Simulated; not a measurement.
**Mo2C monolayer: modes against biaxial strain in the plane of the sheet**

Wanted: the shifts of the zone-centre modes of Mo2C monolayer with strain.

Program: an electronic-structure code. Level of theory: DFT PBEsol, scalar-relativistic, plane waves, PAW; PAW set soft_1. Results are calculated unless marked as measured.

## 1. Starting point

The cell holds 3 atoms: 1 C and 2 Mo. Its edges and angles: a = 2.950 Å, b = 2.950 Å, c = 28.600 Å, α = 90.0°, β = 90.0°, γ = 120.0°. Vacuum lies along c. The height across the vacuum is the one that the program set for its solve, not the one typed.

## 2. Relaxation

Harmonic phonons are second derivatives at a point where the forces vanish, and they are wanted at zero stress, so atoms and cell are relaxed first. The program lengthens the typed cell of 20.0 Å along the normal to 28.6 Å, as its cut-off of the electrostatics needs, and moves no atom.

Contents of input.yaml:

```yaml
crystal:
  lattice:
    - [2.95, 0.0, 0.0]
    - [-1.475, 2.55477, 0.0]
    - [0.0, 0.0, 20.0]
  atoms:
    - { symbol: C, position: [0.0, 0.0, 0.5] }
    - { symbol: Mo, position: [0.333333, 0.666667, 0.56] }
    - { symbol: Mo, position: [0.666667, 0.333333, 0.44] }
  periodic: [true, true, false]
kpoints:
  mp_grid: { grid: [18, 18, 1] }
hamiltonian:
  xc: pbesol
  pseudopotentials: { kind: paw, paw: { folder: soft_1 }, xc_functional: pbe }
scf:
  occupations: { method: gaussian, width: 0.1 }
output:
  forces: true
  stress: true
  eigenvalues: true
  write_density: true
  write_potential: true
  elf: true
  volumetric_format: npy
relax:
  adjacent_minimum: "off"
  f_tol: 0.005
  max_steps: 80
  cell: { stress_2d_tol: 0.02 }
```

The run is started by

```bash
$ dft run input.yaml --threads 4 --pin off --max-ram 16384MiB --backend cpu --events-out ev --progress --plain --runs-dir out
```

Numbers of over 12 decimals in the logs are rounded to 6 here.

What it wrote:

```text
Warning: crystal.periodic: the lattice vector that does not repeat stood 0.000° off the slab's normal, 20.000 Å along it as the deck builds it. The run solves the slab on a vector along the normal, 28.600 Å long, with every atom where it was (on the deck's vector they left 17.60 Å outside them, and the widest stretch free of ions among them is 1.20 Å). A fractional position that the run reports is one of the run's ce [...]
Warning: the atoms were moved onto the symmetric positions of the space group found under crystal.symmetry.tolerance 1.0e-5 (fractional; no operation is sought that the atoms, as they stand in a round, miss by more than twice it, and no atom is moved by as much as it), and the run uses the moved positions. Before a round's move an operation carried an atom to 2.95e-6 Å from where it should land, the largest such dist [...]
crystal.periodic: the lattice vector that does not repeat stood 0.000° off the slab's normal, 20.000 Å along it as the deck builds it. The run solves the slab on a vector along the normal, 28.600 Å long, with every atom where it was (on the deck's vector they left 17.60 Å outside them, and the widest stretch free of ions among them is 1.20 Å). A fractional position that the run reports is one of the run's cell, which [...]
Engine: dft, aarch64-unknown-linux-gnu
Pseudopotentials: kind: paw
Pseudopotential: C, paw, valence charge 4, recommended cutoff 420 eV (normal), soft_1/C.paw
Pseudopotential: Mo, paw, valence charge 14, recommended cutoff 420 eV (normal), soft_1/Mo.paw
Functional definition: PBEsol
  exchange = pbesol_x
  correlation = pbesol_c
Crystal: 3 atoms, lattice volume = 215.546 Å³
Basis set: ecut = 420 eV, 4139 PW (Γ), exchange–correlation on 40×40×384 points (8 copies of the dense FFT grid, shifted against one another)
Bands: 20, of which v1, the nominal top of the filled ones, is band 16 counted from 1 (15 counted from 0)
Symmetry: 12 space group operations
Space group: P-3m1 (ITA 164), of the structure as read, at distance tolerance 6.0e-5 Å
k-points: 37 of 324
Non-local potential: C, projectors of the file, l = 0: 2, l = 1: 2, l = 2: 1
Non-local potential: Mo, projectors of the file, l = 0: 3, l = 1: 2, l = 2: 2, l = 3: 1
PAW form: soft (Blöchl's): semilocal exchange-correlation on the pseudo side does not see the compensation charge
PAW frozen core: C, regenerated for the run's functional, and the local potential with it (the file was generated under x = pbe(κ = 0.804, μ = 0.219515), c = pbe(β = 0.066725))
PAW frozen core: Mo, regenerated for the run's functional, and the local potential with it (the file was generated under x = pbe(κ = 0.804, μ = 0.219515), c = pbe(β = 0.066725))
PAW one-centre angular grid: C, 110 points (default); XC on 64 Gauss nodes
PAW one-centre angular grid: Mo, 590 points (default); XC on 64 Gauss nodes
Initial density: superposition of atomic densities (neutral atoms: chi_scale 0, normalization atom)
Initial wavefunctions: pseudopotential atomic-orbital guess
Functional: x = pbesol(κ = 0.804, μ = 0.123457), c = pbesol(β = 0.046)
SCF iter   1: F=—  HF=-10044.109205 eV  |F-HF|=—  |Δ(HF+E_count)|=         —  Δρ=7.24e-2  dr2=2.18e1  ethr=3.10e-3  ⟨swp⟩=11.6  Hψ=6115  notcnv=0
preconditioner: auto → LDOS  [metal: Δε(μ)=0.048 eV  Ē_g=7.340 eV  σ=0.100 eV  W_gap=0.27  n_scr=18 (ndim 8)  ℏωp=10.1 eV  f_vac=0.744  D(μ)=2.73/eV (n_scr^D=12)  β→1.0]
SCF iter   2: F=—  HF=-10040.227447 eV  |F-HF|=—  |Δ(HF+E_count)|=    3.88e0  Δρ=3.75e-2  dr2=5.41e0  ethr=3.10e-3  ⟨swp⟩=5.3  Hψ=2759  notcnv=0
SCF iter   3: F=—  HF=-10039.186388 eV  |F-HF|=—  |Δ(HF+E_count)|=    1.04e0  Δρ=7.54e-3  dr2=2.40e-1  ethr=3.10e-3  ⟨swp⟩=5.0  Hψ=2612  notcnv=0  defer=5
SCF iter   4: F=—  HF=-10039.123389 eV  |F-HF|=—  |Δ(HF+E_count)|=   6.30e-2  Δρ=1.86e-3  dr2=8.01e-3  ethr=7.51e-4  ⟨swp⟩=3.2  Hψ=2008  notcnv=0  defer=4
SCF iter   5: F=—  HF=-10039.125300 eV  |F-HF|=—  |Δ(HF+E_count)|=   1.91e-3  Δρ=5.19e-4  dr2=5.10e-4  ethr=2.50e-5  ⟨swp⟩=3.7  Hψ=1744  notcnv=0  defer=4
SCF iter   6: F=—  HF=-10039.125406 eV  |F-HF|=—  |Δ(HF+E_count)|=   1.06e-4  Δρ=1.42e-4  dr2=4.24e-5  ethr=1.59e-6  ⟨swp⟩=4.1  Hψ=1708  notcnv=0  defer=4
SCF iter   7: F=—  HF=-10039.125591 eV  |F-HF|=—  |Δ(HF+E_count)|=   1.85e-4  Δρ=3.40e-5  dr2=3.89e-6  ethr=1.33e-7  ⟨swp⟩=4.0  Hψ=1779  notcnv=0  defer=4
SCF iter   8: F=—  HF=-10039.125592 eV  |F-HF|=—  |Δ(HF+E_count)|=   6.02e-7  Δρ=1.10e-5  dr2=4.18e-7  ethr=1.22e-8  ⟨swp⟩=3.7  Hψ=1670  notcnv=0  defer=4
iter 9 did not close the SCF: its close was put off until two iterations running show no level that it waits for move by more than its bar (scf_convergence_deferred on its scf_iter line)
SCF iter   9: F=-10039.125592 eV  HF=-10039.125592 eV  |F-HF|=1.53e-8  |Δ(HF+E_count)|=   3.42e-7  Δρ=2.23e-6  dr2=1.45e-8  ethr=3.13e-10  ⟨swp⟩=23.3  Hψ=9996  notcnv=0
SCF iter  10: F=-10039.125592 eV  HF=-10039.125592 eV  |F-HF|=3.55e-9  |Δ(HF+E_count)|=   1.81e-8  Δρ=3.69e-7  dr2=6.07e-10  ethr=4.52e-11  ⟨swp⟩=11.8  Hψ=6845  notcnv=0
SCF 1 converged in 10 iterations: F = -10039.125592 eV  dr2 = 6.07e-10
  greatest PAW one-centre occupation: 0.999 electrons in one spin orbital (limit 2), on the Mo atom at site 2 (counted from 0), in its partial waves of l = 0
relax step   1: F+E_penalty+E_count = -10039.12559225 eV  Δ(F+E_penalty+E_count) = +0.000e0 eV  max|allowed force component| = 4.034e-1 eV/Å  Δτ_max = 0.0000 Å  P = -2.113 N/m  Ω = 215.546 Å³  fix = [c, alpha, beta]  reactions: c +0.000 N/m  (10 SCF iters, dr2 threshold 1.00e-7 eV, accepted)
Crystal: 3 atoms, lattice volume = 213.868 Å³
Basis set: ecut = 420 eV, 4127 PW (Γ), exchange–correlation on 40×40×384 points (8 copies of the dense FFT grid, shifted against one another)
Initial density: handed on by an earlier stage of this run
Initial wavefunctions: those handed on with the density
iter 1 solved again at ethr=3.91e-5 eV; its pass at ethr=3.10e-3 eV (dr2=1.25e-2 eV) is discarded
SCF iter   1: F=—  HF=-10039.136238 eV  |F-HF|=—  |Δ(HF+E_count)|=         —  Δρ=1.70e-3  dr2=1.09e-2  ethr=3.91e-5  ⟨swp⟩=3.5  Hψ=6615  notcnv=0
preconditioner: auto → LDOS  [metal: Δε(μ)=0.056 eV  Ē_g=5.938 eV  σ=0.100 eV  W_gap=0.31  n_scr=18 (ndim 8)  ℏωp=10.2 eV  f_vac=0.753  D(μ)=2.09/eV (n_scr^D=12)  β→1.0]
SCF iter   2: F=—  HF=-10039.136117 eV  |F-HF|=—  |Δ(HF+E_count)|=   1.21e-4  Δρ=1.53e-3  dr2=1.04e-2  ethr=3.41e-5  ⟨swp⟩=3.1  Hψ=1348  notcnv=0
SCF iter   3: F=—  HF=-10039.134281 eV  |F-HF|=—  |Δ(HF+E_count)|=   1.84e-3  Δρ=1.55e-4  dr2=1.30e-4  ethr=3.25e-5  ⟨swp⟩=2.8  Hψ=1247  notcnv=0
SCF iter   4: F=—  HF=-10039.134432 eV  |F-HF|=—  |Δ(HF+E_count)|=   1.51e-4  Δρ=3.80e-5  dr2=2.54e-6  ethr=4.05e-7  ⟨swp⟩=3.7  Hψ=1701  notcnv=0
SCF iter   5: F=-10039.134434 eV  HF=-10039.134434 eV  |F-HF|=1.75e-7  |Δ(HF+E_count)|=   1.91e-6  Δρ=1.19e-5  dr2=2.68e-7  ethr=9.37e-10  ⟨swp⟩=24.3  Hψ=10372  notcnv=0
SCF 2 converged in 5 iterations: F = -10039.134434 eV  dr2 = 2.68e-7
relax step   2: F+E_penalty+E_count = -10039.13443370 eV  Δ(F+E_penalty+E_count) = -8.841e-3 eV  max|allowed force component| = 6.153e-3 eV/Å  Δτ_max = 0.0139 Å  P = +0.561 N/m  Ω = 213.868 Å³  energy of the carried Pulay correction = +1.793e-4 eV  fix = [c, alpha, beta]  reactions: c +0.000 N/m  (5 SCF iters, dr2 threshold 3.00e-7 eV, accepted)
Crystal: 3 atoms, lattice volume = 214.949 Å³
iter 1 solved again at ethr=9.64e-7 eV; its pass at ethr=3.10e-3 eV (dr2=3.08e-4 eV) is discarded
SCF iter   1: F=—  HF=-10039.135286 eV  |F-HF|=—  |Δ(HF+E_count)|=         —  Δρ=4.47e-4  dr2=2.79e-4  ethr=9.64e-7  ⟨swp⟩=5.3  Hψ=7311  notcnv=0
preconditioner: auto → LDOS  [metal: Δε(μ)=0.085 eV  Ē_g=5.901 eV  σ=0.100 eV  W_gap=0.45  n_scr=18 (ndim 8)  ℏωp=10.1 eV  f_vac=0.754  D(μ)=2.10/eV (n_scr^D=12)  β→1.0]
SCF iter   2: F=—  HF=-10039.135393 eV  |F-HF|=—  |Δ(HF+E_count)|=   1.08e-4  Δρ=1.59e-4  dr2=5.07e-5  ethr=8.72e-7  ⟨swp⟩=3.8  Hψ=1716  notcnv=0
SCF iter   3: F=—  HF=-10039.135393 eV  |F-HF|=—  |Δ(HF+E_count)|=   7.19e-7  Δρ=5.57e-5  dr2=8.36e-6  ethr=1.59e-7  ⟨swp⟩=3.8  Hψ=1737  notcnv=0
SCF iter   4: F=—  HF=-10039.135392 eV  |F-HF|=—  |Δ(HF+E_count)|=   7.25e-7  Δρ=1.64e-5  dr2=7.51e-7  ethr=2.61e-8  ⟨swp⟩=3.1  Hψ=1366  notcnv=0
SCF iter   5: F=-10039.135392 eV  HF=-10039.135392 eV  |F-HF|=2.67e-8  |Δ(HF+E_count)|=   1.20e-7  Δρ=4.60e-6  dr2=1.01e-7  ethr=9.37e-10  ⟨swp⟩=21.1  Hψ=9473  notcnv=0
SCF 3 converged in 5 iterations: F = -10039.135392 eV  dr2 = 1.01e-7
relax step   3: F+E_penalty+E_count = -10039.13539211 eV  Δ(F+E_penalty+E_count) = -9.584e-4 eV  max|allowed force component| = 2.290e-2 eV/Å  Δτ_max = 0.0056 Å  P = +0.208 N/m  Ω = 214.949 Å³  energy of the carried Pulay correction = +6.368e-5 eV  fix = [c, alpha, beta]  reactions: c +0.000 N/m  (5 SCF iters, dr2 threshold 3.00e-7 eV, accepted)
[...]
relax step   4: F+E_penalty+E_count = -10039.13580653 eV  Δ(F+E_penalty+E_count) = -4.144e-4 eV  max|allowed force component| = 1.981e-3 eV/Å  Δτ_max = 0.0097 Å  P = +0.016 N/m  Ω = 216.353 Å³  energy of the carried Pulay correction = -8.580e-5 eV  fix = [c, alpha, beta]  reactions: c +0.000 N/m  (6 SCF iters, dr2 threshold 7.06e-8 eV, accepted)
Initial wavefunctions: pseudopotential atomic-orbital guess (no wavefunctions were taken with the density)
iter 1 solved again at ethr=1.78e-7 eV; its pass at ethr=3.10e-3 eV (dr2=5.70e-5 eV) is discarded
SCF iter   1: F=—  HF=-10039.135680 eV  |F-HF|=—  |Δ(HF+E_count)|=         —  Δρ=1.39e-5  dr2=2.87e-8  ethr=1.78e-7  ⟨swp⟩=7.0  Hψ=10033  notcnv=0
eigensolver tolerance schedule: the retry pair's looser diagonalisation over-reported the residual by 1984.67 of it (diagonalisation noise at 0.13 of the residual, at the tolerance the schedule requests for it); recorded, not acted on — ethr = c·dr2/N_el stays at c = 1.0e-1
preconditioner: auto → LDOS  [metal: Δε(μ)=0.061 eV  Ē_g=5.896 eV  σ=0.100 eV  W_gap=0.33  n_scr=18 (ndim 8)  ℏωp=10.1 eV  f_vac=0.754  D(μ)=2.38/eV (n_scr^D=12)  β→1.0]
SCF iter   2: F=—  HF=-10039.135887 eV  |F-HF|=—  |Δ(HF+E_count)|=   2.07e-4  Δρ=1.61e-6  dr2=7.12e-9  ethr=8.97e-11  ⟨swp⟩=5.2  Hψ=2563  notcnv=0
SCF iter   3: F=—  HF=-10039.135887 eV  |F-HF|=—  |Δ(HF+E_count)|=   5.35e-8  Δρ=6.43e-7  dr2=1.61e-9  ethr=2.23e-11  ⟨swp⟩=3.2  Hψ=1631  notcnv=0
SCF iter   4: F=—  HF=-10039.135887 eV  |F-HF|=—  |Δ(HF+E_count)|=   3.64e-8  Δρ=3.62e-7  dr2=4.70e-10  ethr=5.03e-12  ⟨swp⟩=3.4  Hψ=1649  notcnv=0
SCF iter   5: F=—  HF=-10039.135887 eV  |F-HF|=—  |Δ(HF+E_count)|=   2.38e-8  Δρ=3.01e-7  dr2=6.18e-11  ethr=1.47e-12  ⟨swp⟩=2.9  Hψ=1265  notcnv=0
SCF iter   6: F=—  HF=-10039.135887 eV  |F-HF|=—  |Δ(HF+E_count)|=   1.10e-7  Δρ=8.72e-8  dr2=1.15e-11  ethr=1.00e-12  ⟨swp⟩=2.1  Hψ=980  notcnv=0
SCF iter   7: F=-10039.135887 eV  HF=-10039.135887 eV  |F-HF|=1.36e-9  |Δ(HF+E_count)|=   1.66e-8  Δρ=1.59e-8  dr2=5.50e-13  ethr=1.00e-12  ⟨swp⟩=14.2  Hψ=5745  notcnv=0
SCF 5 converged in 7 iterations: F = -10039.135887 eV  dr2 = 5.50e-13
relax step   5: F+E_penalty+E_count = -10039.13588665 eV  Δ(F+E_penalty+E_count) = -8.012e-5 eV  max|allowed force component| = 2.019e-3 eV/Å  Δτ_max = 0.0000 Å  P = +0.018 N/m  Ω = 216.353 Å³  fix = [c, alpha, beta]  reactions: c +0.000 N/m  stress off target by 1.80e-2 N/m on what of the cell is left free  SCF on the basis re-selected at this cell (its energy is not comparable with the rows above)  (7 SCF iters)
basis re-selected at this cell: Δ(F+E_penalty+E_count) = -8.012e-5 eV, ΔP = +0.002 N/m vs the last step (what re-selecting the basis moved, of the pressure what is left beyond the Pulay correction that the steps carried, after the strain that the cell walked since its last selection, with what the two solves' SCF thresholds leave and, on support functions, any second-order correction that the steps lacked; it is no m [...]
SCF converged after 7 iterations
Free energy (F): -10039.135887 eV
Harris-Foulkes:  -10039.135887 eV  (|F-HF|=1.36e-9)
Internal energy: -10039.123964 eV  (E = F + TS)
E sigma→0 (E₀):  -10039.129925 eV
Entropy (-TS):   -0.011923 eV (-3.974 meV/atom)
Fermi energy:    -5.007417 eV
--- Per-component energies (eV) ---
  E_band       = -900.252105
  E_kinetic    = 931.054106
  E_local      = -72551.544764  (includes V_loc(G=0)·N_el)
  E_nonlocal   = 325.161548
  E_hartree    = 35609.381439
  E_xc         = -395.706148
  E_vxc        = -494.323539  (∫ρ·V_xc dr)
  E_paw        = -6404.709820  (= ΣΔE_a)
  E_vpaw       = -329.362428  (= ΣTr[D̂ρ^β])
  E_aug_tail   = 0.000126  (compensation charges beyond the density's cutoff)
  E_ewald      = 32446.799848
  E_core_change = 0.439700  (= ΣΔE_core)
  E_smearing   = -0.011923  (= −TS)
  E_closure    = -0.000000  (closes the sum)
  Σ components = -10039.135887   (vs F -10039.135887, Δ=0.00e0)
--- Forces (eV/Å), atoms counted from 1 ---
  atom   1  C     -0.00000000     0.00000000     0.00000000
  atom   2  Mo     0.00000000     0.00000000    -0.00201936
  atom   3  Mo     0.00000000    -0.00000000     0.00201936
  max |Σ_I F_I| component: 4.34e-19 eV/Å
--- 2D stress c σ (N/m, compression-positive) ---
        0.017977       0.000000       0.000000
        0.000000       0.017977      -0.000000
        0.000000      -0.000000       0.000000
  P = ½ c Tr σ = 0.0180 N/m
--- Band table (eV; the first three rows and the last of 37) ---
  k-point 0: bands = [... 12 lower, -7.2230, -6.3838, -6.3838, -5.7136, -5.6485, -4.7830, -4.7830, -3.7071]
  k-point 1: bands = [... 12 lower, -7.2028, -6.5551, -6.3117, -5.7698, -5.5965, -4.8287, -4.8038, -3.6345]
  k-point 2: bands = [... 12 lower, -7.2035, -6.8608, -6.1045, -6.0496, -5.4873, -4.8864, -4.7064, -3.4812]
  k-point 36: bands = [... 12 lower, -6.8820, -6.7257, -6.7257, -5.4709, -3.7811, -3.7811, -2.1911, -2.1911]
--- Relaxed structure (4 steps of the walk, 4 accepted, 1 SCFs on fresh bases) ---
  F+E_penalty+E_count = -10039.13588665 eV   max|allowed force component| = 2.019e-3 eV/Å   (the final SCF, on the basis selected at the relaxed cell)
  cell:  # Å, volume = 216.3535 Å³
    - [2.955518, 0.0, 0]
    - [-1.477759, 2.559554, 0]
    - [0, 0, 28.6]
  atoms:
    - { symbol: C, position: [0, 0, 0.349650] }
    - { symbol: Mo, position: [0.333333, 0.666667, 0.390587] }
    - { symbol: Mo, position: [0.666667, 0.333333, 0.308713] }
```

Wall time 14 s (4 threads of Arm Neoverse V2, shared host); peak memory 0.57 GiB.

Relaxation path:

| step | energy less that of the first step (eV) | largest force component (eV/Å) | volume (Å³) |
| --- | --- | --- | --- |
| 1 | 0.0000 | 0.4034 | 215.55 |
| 2 | -0.0088 | 0.0062 | 213.87 |
| 3 | -0.0098 | 0.0229 | 214.95 |
| 4 | -0.0102 | 0.0020 | 216.35 |
| 5* | -0.0103 | 0.0020 | 216.35 |

Relaxation steps marked * repeat the geometry before them on a plane-wave basis chosen anew for their cell, so energy and pressure can jump there.

Forces are held to the 12 operations that the run works with; a distortion that breaks them can't arise in this run.

```csv
cell as run,before,after,change
a (Å),2.950,2.956,+0.2 %
b (Å),2.950,2.956,+0.2 %
```

The atoms that moved most (Å, along periodic axes as changes of fractional coordinates times the final cell, across vacuum about the mean position):

```
atom     dx     dy      dz  length
 Mo3  0.000  0.000   0.029   0.029
 Mo2  0.000  0.000  -0.029   0.029
```

The relaxed structure:

```xyz
3
Lattice="2.9555 0.0000 0.0000 -1.4778 2.5596 0.0000 0.0000 0.0000 28.6000" Properties=species:S:1:pos:R:3
C     0.0000    0.0000   10.0000
Mo    0.0000    1.7064   11.1708
Mo    1.4778    0.8532    8.8292
```

This step gave:

| Item | Value |
| --- | --- |
| gap on the k-mesh | 0 eV |
| area per atom | 2.522 Å² |

Valence density in the ac plane at fractional y = 0.333, with atoms of Mo within 0.2 Å of it. It is the smooth field of the valence electrons, not physical close to the nuclei.

Ten steps, logarithmic in the rise over the least value, from '0' (0.0 e/Å³) to '9' (6.2 e/Å³), each cell a mean:
```
000000000000000
000000000000000
000000000000000
000000000000000
000000000000000
000000000000000
000000000000000
000000000000000
000000000000000
000000000000000
000000000000000
000000000000000
000000000000000
222222221111122
556655433333334
455554445555544
543345689999986
222222234555432
000000000000000
000000000000000
000000000000000
000000000000000
000000000000000
000000000000000
```
Columns run along a (3.0 Å), rows up along c (28.6 Å). Atoms in or near the plane, at fractional coordinates: Mo at (0.67, 0.31).

Electrostatic potential energy in the ac plane at fractional y = 0.333, with atoms of Mo within 0.2 Å of it. With pseudopotentials it is smooth inside the atoms' cores, unlike the true potential.

Ten even steps from '_' (-32 eV) to '@' (0 eV), each cell a mean:
```
@@@@@@@@@@@@@@@@@@@@@@@@@@@@@@
@@@@@@@@@@@@@@@@@@@@@@@@@@@@@@
@@@@@@@@@@@@@@@@@@@@@@@@@@@@@@
@@@@@@@@@@@@@@@@@@@@@@@@@@@@@@
@@@@@@@@@@@@@@@@@@@@@@@@@@@@@@
@@@@@@@@@@@@@@@@@@@@@@@@@@@@@@
@@@@@@@@@@@@@@@@@@@@@@@@@@@@@@
@@@@@@@@@@@@@@@@@@@@@@@@@@@@@@
@@@@@@@@@@@@@@@@@@@@@@@@@@@@@@
@@@@@@@@@@@@@@@@@@@@@@@@@@@@@@
@@@@@@@@@@@@@@@@@@@@@@@@@@@@@@
@@@@@@@@@@@@@@@@@@@@@@@@@@@@@@
@@@@@@@@@@@@@@@@@@@@@@@@@@@@@@
%%%%%%%%%%%%@@@@@@@@@@@@@@@@@@
==::....::==**##%%%%%%%%%%##**
##********##****++++++++++****
==##%%%%##==__________________
%%@@@@@@@@%%##**++++++++++**##
@@@@@@@@@@@@@@@@@@@@@@@@@@@@@@
@@@@@@@@@@@@@@@@@@@@@@@@@@@@@@
@@@@@@@@@@@@@@@@@@@@@@@@@@@@@@
@@@@@@@@@@@@@@@@@@@@@@@@@@@@@@
@@@@@@@@@@@@@@@@@@@@@@@@@@@@@@
@@@@@@@@@@@@@@@@@@@@@@@@@@@@@@
```
Columns run along a (3.0 Å; values clipped at the 3rd and 97th percentile), rows up along c (28.6 Å). Atoms in or near the plane, at fractional coordinates: Mo at (0.67, 0.31).

ELF in the ac plane at fractional y = 0.333, with atoms of Mo within 0.2 Å of it. It is the smooth field of the valence electrons, not physical close to the nuclei.

Ten even steps from '0' (0.00) to '9' (0.70), each cell a mean:
```
000000000000000
000000000000000
000000000000000
000000000000000
000000000000000
000000000000000
000000000000000
000000000000000
000000000000000
000000000000000
000000000000000
000000000000000
111111112222211
322223345666543
344443334565433
577775443333344
334433699878996
346643222333222
122221100000001
000000000000000
000000000000000
000000000000000
000000000000000
000000000000000
```
Columns run along a (3.0 Å), rows up along c (28.6 Å). Atoms in or near the plane, at fractional coordinates: Mo at (0.67, 0.31).

(Continued in part 2 of 3.)

[Logs are printed without paths, hosts, clocks, repeated set-up lines and the standing remarks that a program may print on its own settings, such as how far it seeks lower states.]

[Hosts, paths, dates, database ids (printed as entryN), source tags and the programs' standing remarks are cut or masked in the printed files.]
